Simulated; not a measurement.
### Phonons of Au-Ag-Au stack of (111) layers

The cell holds 3 atoms: 2 Au and 1 Ag. Its edges and angles: a = 2.832 Å, b = 2.832 Å, c = 33.245 Å, α = 90.0°, β = 90.0°, γ = 120.0°. Vacuum lies along c.

| Property | Result |
| --- | --- |
| method | DFT PBE, scalar-relativistic, plane waves, PAW; PAW set soft_1 |
| program | unnamed code |
| settings of one run | cutoff 420 eV, 6×6×1 k-mesh, Methfessel-Paxton occupations, smearing width 0.2 eV, 2×2×1 q-mesh, PAW set soft 1 |
| cost | 7 runs, 57 min in all on 8 threads of Arm Neoverse N1, shared host (the runs of this entry) |
| notes | Values taken over the cell’s volume include its vacuum. The program’s warnings: symmetry narrowed by fft grid and vibrations at or below zero. No spin–orbit coupling, which matters for Au. The structure is a hand-built model. The structure was built by hand as an ordered model, and its stability against other phases was not tested. |
| phonon run of the rows without a label of their own | PBE, q 2×2×1, k 6×6×1 |
| softest mode on the q mesh | 15.5 cm⁻¹ at q = (0, 0, 0) |
| highest frequency, solved or plainly interpolated | 180 cm⁻¹ |

No coupling constant or resistivity was obtained: the scattering run stopped at an imaginary mode. Spin–orbit coupling, left out here, matters for Au.

[Hosts, paths, dates, database ids (printed as entryN), source tags and the programs' standing remarks are cut or masked in the printed files.]
